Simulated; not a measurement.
# SnGe monolayer: optical mode 2 E to A' single part against strain, fitted and tested on a withheld row

System: SnGe monolayer, 1 Ge and 1 Sn in the cell.

Method: DFT PBEsol, scalar-relativistic, plane waves, PAW; PAW set soft_1. Settings shared by all rows: cutoff 420 eV, 9×9×1 k-mesh, Gaussian occupations, smearing width 0.01 eV. The width is clamped, so the contraction across the strain that a free sheet shows is left out. At strain (%) 5 the gap on the mesh is under 0.05 eV, where mesh and smearing no longer suit, so this member is left out. These are harmonic frequencies at zero temperature: anharmonic shifts, linewidths and thermal expansion are left out. Spin-orbit coupling is left out, which can matter for the heavy elements here. The starting cell was built on a prototype and not taken from a measurement. The PAW files were made for PBE; the program adapts parts of them to the functional of the run, but their partial waves stay those of PBE, an approximation that was not tested in this session.

Optical modes are counted from below at rest and tracked from member to member by their patterns, and modes that stay within 0.3 cm⁻¹ of each other stand once; members with a gap under 0.05 eV are left out; the cell is clamped and the atoms are relaxed; all runs use 9×9×1 k points and Gaussian smearing of 0.01 eV.

Computed values, one withheld:

```csv
strain (%),optical mode 2 E to A' single part (cm⁻¹)
-3,246.62
-2,243.00
-1,?
0,235.22
1,231.28
2,227.25
3,223.20
4,219.16
```

Q: What optical mode 2 E to A' single part should the row at strain = -1 % hold? Fit a suitable law to the other rows.

**Law.** A mode that keeps its pattern shifts smoothly with strain, linearly at first; a cubic holds the slope and its change. In symbols, ω = c0 + c1 x + c2 x² + c3 x³, x in %, with optical mode 2 E to A' single part in cm⁻¹.

**Fit.** Least squares on 7 rows gives c0 = 235.256, c1 = -3.9521, c2 = -0.037852 and c3 = 0.0050589.

```csv
strain (%),computed,fit,computed − fit
-3,246.62,246.635,-0.015
-2,243.00,242.968,0.032
0,235.22,235.256,-0.036
1,231.28,231.271,0.009
2,227.25,227.241,0.009
3,223.20,223.196,0.004
4,219.16,219.166,-0.006
```

At zero strain the mode shifts by -3.95 cm⁻¹, or -1.68 %, for each percent of strain.

**Prediction.** At strain = -1 % the law predicts 239.165 cm⁻¹. The computed value is 239.20 cm⁻¹, 0.035 above the prediction (under 0.1 % of it). The row lies between fitted rows, so this is an interpolation. The miss is 1.8 times the rms residual of the fit, 0.020.

Wall times in the study that this comes from, which may hold more runs than are used here (PBEsol, SnGe, 2 atoms, k-mesh 9×9×1, cutoff 420 eV), all on 4 threads of Arm Neoverse V1, shared host:

| run | runs | wall time |
| --- | --- | --- |
| cell relaxation | 2 | 11 to 16 s each |
| DFPT phonons | 8 | 26 to 41 s each |
| relaxation of atoms | 7 | 19 to 22 s each |

[Logs are printed without paths, hosts, clocks, repeated set-up lines and the standing remarks that a program may print on its own settings, such as how far it seeks lower states.]

[Hosts, paths, dates, database ids (printed as entryN), source tags and the programs' standing remarks are cut or masked in the printed files.]
